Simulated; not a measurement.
# Charge state −1 of Sn_Ga in GaN (F-43m), part 2 of 2

How does the lattice of GaN (F-43m) respond to Sn_Ga at charge −1, and which states lie at the filling edge? The model is a cell of 54 host atoms with 1 Ga taken out and 1 Sn put in.

Plane-wave PAW DFT, r2SCAN; relaxation and single points of a defect supercell at fixed charge in a uniform background.

So far: The structure; Relaxing the atoms, r2SCAN.

## (3) Single point

Level of this step: plane-wave PAW DFT, r2SCAN; single point of a charged defect supercell on the structure relaxed with r2SCAN; PAW set soft_1.

This run also reports how far each state near the gap is spread.

Input file qm1.point/input.yaml:

```yaml
crystal:
  checkpoint: "../qm1.relax.run"
  host: checkpoint
total_charge: -1
basis:
  ecutwfc: 500
  xc_grid: 2
hamiltonian:
  xc: r2scan
  pseudopotentials: { kind: paw, paw: { folder: soft_1 } }
kpoints:
  mp_grid: { grid: [2, 2, 2], shift: [0.5, 0.5, 0.5] }
scf:
  occupations: { method: fixed }
  max_iter: 60
output:
  forces: true
  eigenvalues: true
  charged_corrections:
    epsilon: 6.0
    static_epsilon: 10.56
    defect_position: [0.333333, 0.666667, 0.666667]
  eigenstates: { localisation: true }
  populations: true
  band_densities: [{ bands: [v1, v1] }, { bands: [c1, c1] }]
  write_density: true
  write_potential: true
  volumetric_format: npy
  elf: true
checkpoint:
  read: "../qm1.relax.run"
  write: "../qm1.point.run"
  compress: false
  write_wavefunctions: false
  write_every: 100000
```

On the command line:

```console
dft run input.yaml --threads 4 --pin off --max-ram 7536MiB --backend cpu --events-out ev --progress --plain --runs-dir out
```

Numbers of over 12 decimals in the logs are rounded to 6 here.

The log of the run:

```text
[...]
Warning: the atoms were moved onto the symmetric positions of the space group found under crystal.symmetry.tolerance 1.0e-5 (fractional; [...]
Warning: checkpoint.read: the run can stay near the saved state's solution: 48 site(s) moved relative to the saved geometry (max |Δs| = 7.296e-6 fractional); [...]
crystal.checkpoint: the structure is that of <dir>, a `relax` run, at its step 6: its result, under r2scan at a charge of -1 e; 54 atoms read, 0 with a starting moment; crystal.structure_sha256 for this input is
[...]
Crystal: 54 atoms, lattice volume = 614.353 Å³
Basis set: ecut = 500 eV, 15593 PW (Γ), exchange–correlation on 144×144×144 points (8 copies of the dense FFT grid, shifted against one another)
Bands: 298, of which v1, the nominal top of the filled ones, is band 244 counted from 1 (243 counted from 0)
Symmetry: 1 space group operations
k-points: 4 of 8 (time reversal used)
[...]
SCF iter   3: F=-114993.923711 eV  HF=-114993.923711 eV  |F-HF|=8.80e-9  |Δ(HF+E_count)|=   2.36e-9  Δρ=1.43e-6  dr2=1.48e-8  dr2_τ=1.76e-9  ethr=1.47e-11  ⟨swp⟩=6.0  Hψ=7189  notcnv=0
SCF 1 converged in 3 iterations: F = -114993.923711 eV  dr2 = 1.48e-8
[...]
SCF converged after 3 iterations
Free energy (F): -114993.923711 eV
[...]
Internal energy: -114993.923711 eV  (E = F + TS)
E sigma→0 (E₀):  -114993.923711 eV
Fermi energy:    13.222406 eV
[...]
--- Forces (eV/Å), atoms counted from 1 ---
  atom   1  Ga     0.00027741     0.00093007     0.00092412
  atom   2  N      0.00019537     0.00008192     0.00000233
  [... 14 atoms left out ...]
  atom  17  Ga     0.00199631    -0.00102493    -0.00104355
  atom  18  N     -0.00248080    -0.00016733    -0.00021703
  [... 6 atoms left out ...]
  atom  25  Ga     0.00090648    -0.00113895    -0.00117207
  [... 3 atoms left out ...]
  atom  29  Ga    -0.00103073     0.00200230    -0.00100388
  atom  30  N     -0.00019515    -0.00245156    -0.00019892
  [... 2 atoms left out ...]
  atom  33  Ga    -0.00101912    -0.00099307     0.00200668
  atom  34  N     -0.00020877    -0.00016569    -0.00249187
  atom  35  Sn    -0.00435645    -0.00437297    -0.00435980
  atom  36  N      0.00103715     0.00108524     0.00102830
  [... 10 atoms left out ...]
  atom  47  Ga    -0.00116671    -0.00114584     0.00090241
  [... 7 atoms left out ...]
  max |Σ_I F_I| component: 2.06e-3 eV/Å
--- Charged-cell corrections in eV (Makov–Payne, q = -1.000 e, ε = 6.000 of the electrons, 10.560 with the ions) ---
[...]
E_corr1          = +0.407697  (monopole, q²α_M/2εL)
  F Makov-Payne    = n/a  (the rows are of the electrons' constant alone; dft place-levels tells what screens the charge)
[...]
--- Band table (eV) ---
[...]
[... further k-points left out ...]
--- Löwdin populations: 54 sites ---
  site symbol       q [e]
     0     Ga     12.1882
     1      N      5.8190
  [... 14 atoms left out ...]
    16     Ga     12.2092
    17      N      5.8667
  [... 6 atoms left out ...]
    24     Ga     12.2092
  [... 3 atoms left out ...]
    28     Ga     12.2092
    29      N      5.8667
  [... 2 atoms left out ...]
    32     Ga     12.2092
    33      N      5.8667
    34     Sn     12.6492
    35      N      5.8655
  [... 10 atoms left out ...]
    46     Ga     12.2092
  [... 7 atoms left out ...]
  spilling = 0.001776 (of n_electrons = 488.000000)
--- Band densities, each state counted as filled ---
  window                                       electrons  max residual (eV)  cut levels
  bands: [v1, v1]                               2.000000             2.8e-9           0
  bands: [c1, c1]                               2.000000             8.0e-5           0
```

Wall time 92 s (4 threads of Arm Neoverse V2, shared host); peak memory 4.3 GiB.

The column dr2 measures how far the density is from self-consistency, as an energy; F and HF (Harris–Foulkes) agree once it is small.

States next to the filling edge at the first k-point, on the run's own zero (eigenstates.tsv). The participation number counts the atoms that a state is spread over, of 54; bands count from 0.

| spin | band | energy (eV) | occupation | participation | largest share on | share |
| --- | --- | --- | --- | --- | --- | --- |
| both | 238 | 8.888 | 2.00 | 31.3 | N6 | 0.05 |
| both | 239 | 9.134 | 2.00 | 36.9 | N42 | 0.04 |
| both | 240 | 9.134 | 2.00 | 36.9 | N20 | 0.04 |
| both | 241 | 9.598 | 2.00 | 35.7 | N44 | 0.04 |
| both | 242 | 9.598 | 2.00 | 35.7 | N40 | 0.04 |
| both | 243 | 12.319 | 2.00 | 45.3 | Sn35 | 0.06 |
| both | 244 | 13.716 | 0.00 | 19.1 | Sn35 | 0.16 |
| both | 245 | 14.061 | 0.00 | 42.5 | Sn35 | 0.07 |
| both | 246 | 14.160 | 0.00 | 43.2 | Sn35 | 0.07 |
| both | 247 | 14.160 | 0.00 | 43.2 | Sn35 | 0.07 |
| both | 248 | 14.466 | 0.00 | 50.6 | Sn35 | 0.04 |

Under r2SCAN at the first k-point of a 2×2×2 shifted mesh, the highest filled state is spread over 45 of 54 atoms, and the lowest empty one, 1.40 eV above it, is spread over 19 of 54 atoms.

Valence electrons by atom (Löwdin), nearest atoms first, with the excess over far atoms of the same element, which can also hold differences between inequivalent host sites (the log counts sites from 0):

| atom | distance from the centre (Å) | electrons | excess |
| --- | --- | --- | --- |
| Sn35 | 0.00 | 12.649 | - |
| N30 | 2.09 | 5.867 | 0.047 |
| N18 | 2.09 | 5.867 | 0.047 |
| N34 | 2.10 | 5.867 | 0.047 |
| N36 | 2.10 | 5.865 | 0.046 |
| Ga29 | 3.21 | 12.209 | 0.020 |
| Ga17 | 3.21 | 12.209 | 0.020 |
| Ga25 | 3.21 | 12.209 | 0.020 |

Smooth density of the highest filled band in the ac plane at fractional y = 0.667, through the centre, with atoms of Ga and Sn within 0.45 Å of it.

Values in units of 1e-2 Å⁻³, 13 rows by 16 columns, each cell a mean:
```
 0.0  0.5  0.5  0.5  0.6  0.1  0.3  0.5  0.3  0.2  0.1  0.0  0.2  0.2  0.3  0.4
 0.2  0.2  0.4  1.1  1.1  0.2  0.2  0.3  0.5  0.4  0.1  0.1  0.1  0.2  0.4  0.5
 0.2  1.4  1.1  1.0  2.9  1.0  1.0  1.5  0.3  0.5  0.3  0.2  0.4  0.2  0.3  0.5
 0.2  0.4  0.9  0.4  1.4  0.9  0.5  0.9  0.2  0.3  0.1  0.1  0.2  0.2  0.1  0.2
-0.4  0.5  0.4  1.2  2.4 -0.2  1.6  2.1  0.6  0.5 -0.1 -0.1  0.2  0.1  0.1  0.0
 0.1  0.2  0.5  1.2  2.1  1.4  0.9  2.0  1.5  0.8  0.3  0.1  0.1  0.1  0.2  0.1
 0.1  0.4  0.2  0.4  0.8  0.2  0.8  1.0  0.4  0.7  0.3  0.2  0.4  0.1  0.2  0.2
 0.2  0.3  0.4  0.1  0.4  0.3  0.5  1.4  0.3  0.3  0.4  0.1  0.4  0.2  0.2  0.3
-0.3  0.2  0.1  0.1  0.2 -0.6  0.3  0.3  0.3  0.4 -0.4 -0.1  0.1  0.1  0.2  0.0
 0.2  0.3  0.2  0.2  0.2  0.1  0.2  0.5  0.5  0.5  0.3  0.1  0.2  0.1  0.2  0.2
 0.1  0.2  0.1  0.1  0.1  0.0  0.2  0.2  0.2  0.3  0.1  0.2  0.2  0.1  0.1  0.1
 0.1  0.4  0.4  0.1  0.2  0.1  0.2  0.5  0.1  0.2  0.2  0.1  0.5  0.2  0.1  0.2
-0.2  0.2  0.1  0.1  0.2 -0.4  0.2  0.2  0.1  0.1 -0.2  0.0  0.1  0.1  0.1 -0.1
```
Columns run along a (9.5 Å), rows up along c (9.5 Å). Atoms in or near the plane, at fractional coordinates: Ga at (0.00, 0.00), Ga at (0.00, 0.33), Ga at (0.00, 0.67), Ga at (0.33, 0.00), Ga at (0.33, 0.33), Sn at (0.33, 0.67), Ga at (0.67, 0.00), Ga at (0.67, 0.33), Ga at (0.67, 0.67).

Smooth density of the lowest empty band in the ac plane at fractional y = 0.667, through the centre, with atoms of Ga and Sn within 0.45 Å of it.

Values in units of 1e-2 Å⁻³, 13 rows by 16 columns, each cell a mean:
```
0.5 0.3 0.7 0.8 0.6 0.4 0.2 0.3 0.4 0.4 0.3 0.3 0.2 0.3 0.5 0.4
0.3 0.2 0.7 1.3 1.2 0.4 0.1 0.3 0.5 0.4 0.3 0.1 0.1 0.3 0.5 0.6
0.3 0.6 0.5 1.0 1.9 0.8 0.5 0.7 0.3 0.4 0.2 0.1 0.2 0.2 0.3 0.4
0.2 0.2 0.4 0.5 1.2 0.9 0.4 0.5 0.2 0.1 0.4 0.1 0.1 0.1 0.2 0.3
0.7 0.2 0.5 1.2 1.8 0.7 1.2 1.4 0.8 0.5 0.6 0.5 0.3 0.4 0.5 0.5
0.2 0.2 0.5 1.1 1.8 1.3 0.8 1.5 1.5 1.0 0.5 0.2 0.3 0.5 0.6 0.5
0.2 0.1 0.2 0.5 0.7 0.5 0.3 0.5 0.6 0.9 0.5 0.1 0.2 0.2 0.4 0.4
0.1 0.1 0.1 0.1 0.2 0.2 0.2 0.6 0.2 0.3 0.3 0.1 0.2 0.1 0.1 0.2
0.7 0.1 0.2 0.3 0.3 1.0 0.2 0.3 0.4 0.4 0.8 0.6 0.2 0.2 0.2 0.4
0.2 0.2 0.4 0.6 0.6 0.4 0.2 0.4 0.5 0.6 0.3 0.2 0.2 0.5 0.5 0.3
0.2 0.1 0.2 0.5 0.6 0.3 0.1 0.2 0.3 0.4 0.3 0.1 0.1 0.4 0.5 0.4
0.2 0.2 0.2 0.2 0.3 0.2 0.1 0.2 0.1 0.2 0.2 0.1 0.1 0.1 0.2 0.2
0.6 0.1 0.2 0.2 0.3 0.8 0.1 0.1 0.2 0.2 0.4 0.2 0.1 0.2 0.1 0.6
```
Columns run along a (9.5 Å), rows up along c (9.5 Å). Atoms in or near the plane, at fractional coordinates: Ga at (0.00, 0.00), Ga at (0.00, 0.33), Ga at (0.00, 0.67), Ga at (0.33, 0.00), Ga at (0.33, 0.33), Sn at (0.33, 0.67), Ga at (0.67, 0.00), Ga at (0.67, 0.33), Ga at (0.67, 0.67).

Electrostatic potential energy in the ac plane at fractional y = 0.667, through the centre, with atoms of Ga and Sn within 0.45 Å of it. With pseudopotentials it is smooth inside the atoms' cores, unlike the true potential.

Ten even steps from '_' (-5 eV) to '@' (50 eV), each cell a mean:
```
@@##::..::--::..++@@%%::..::--::..**@@%%::..::--::..++
::--....::--::::..::--....::--::::..----....::----::..
......::::----::::......::::------::......::::------::
::::::::::::::::::::::::::------------::::::----------
::::..::::::......::::....::::::::::::::....::::::::::
..::....::..________..::....::........::..__..::......
==..::::::..____..____..::::::..--##++....::::::..==##
@@++..::::::____++##..__..::::..--@@@@**..::::::..==@@
@@##::..::::..__..++::____::::::..++@@%%--..::::::..**
----....::--::..__________::::::::..----::..::--::::..
......::::----::::______..::::----::......::::----::::
::::::::------::::::::::::::::::------::::::----------
::::....::::::::::::::::::::::::::::::::....::::::::::
..::..__..::........::::..::::........::..__..::......
++....::::::..==##==..::::::::..--**++....::::::..==##
@@**..::--::..==@@@@++..::::::..--@@@@**..::::::..==@@
@@%%::..::--::..**@@%%::..::--::..++@@%%--..::--::..**
----....::--::::..--==....::----::..--==::..::--::::..
......::::----::::......::::------::........::------::
::::::::----::::--::::::::----------::::::::::--::::--
::::....::::::..::::::....::::::::::::::....::::::..::
..::..__..::........::..__..::........::..__..::......
++....::::::..==##++::..::::::..==##++....::::::..==%%
@@**..::--::..==@@@@**..::--::..==@@@@**..::--::..==@@
```
Columns run along a (9.5 Å; values clipped at the 3rd and 97th percentile), rows up along c (9.5 Å). Atoms in or near the plane, at fractional coordinates: Ga at (0.00, 0.00), Ga at (0.00, 0.33), Ga at (0.00, 0.67), Ga at (0.33, 0.00), Ga at (0.33, 0.33), Sn at (0.33, 0.67), Ga at (0.67, 0.00), Ga at (0.67, 0.33), Ga at (0.67, 0.67).

## (4) Results

| Property | Result |
| --- | --- |
| charge | −1 |
| total moment | none, the run has no spin polarisation |
| energy gained in the first finished relaxation of this state as set up | 2.31 eV, from the randomly displaced start |
| largest displacement from the ideal sites | 0.15 Å |
| neighbours of Sn35 | N 2.09, N 2.09, N 2.09, N 2.10, Ga 3.21, Ga 3.21, Ga 3.21, Ga 3.21, Ga 3.21, Ga 3.21, Ga 3.21, Ga 3.21, Ga 3.21, Ga 3.21 Å |
| move of Sn35 off its site | 0.00 Å |
| highest filled state at the first k-point | spread over 45 of 54 atoms |
| lowest empty state at the first k-point | 1.40 eV above it, spread over 19 of 54 atoms |

What this shows: At charge −1 the cell relaxes by 2.31 eV from its start (a figure that depends in part on that start) in its first finished relaxation; after the last one (r2SCAN) atoms stand up to 0.15 Å from the ideal sites; at the first k-point the highest filled state is spread over 45 of 54 atoms and the lowest empty one lies 1.40 eV above it. The energy fell by 2.311 eV from the randomly displaced start; against the sites as typed, N36 ends farthest off, by 0.15 Å, once the mean shift is taken out. Keep in mind: r2SCAN makes the gap too small and tends to spread out bound carriers; spin–orbit coupling, which can matter with heavy atoms, is left out.

[Logs are printed without paths, hosts, clocks, repeated set-up lines and the standing remarks that a program may print on its own settings, such as how far it seeks lower states.]

[Hosts, paths, dates, database ids (printed as entryN), source tags and the programs' standing remarks are cut or masked in the printed files.]

[A defect's name tells the site on which it was built; relaxed atoms can leave that site.]

[For some hosts the program warned that the k-mesh of the response run may be too coarse for force constants and the static dielectric constant; such warnings are not shown here.]
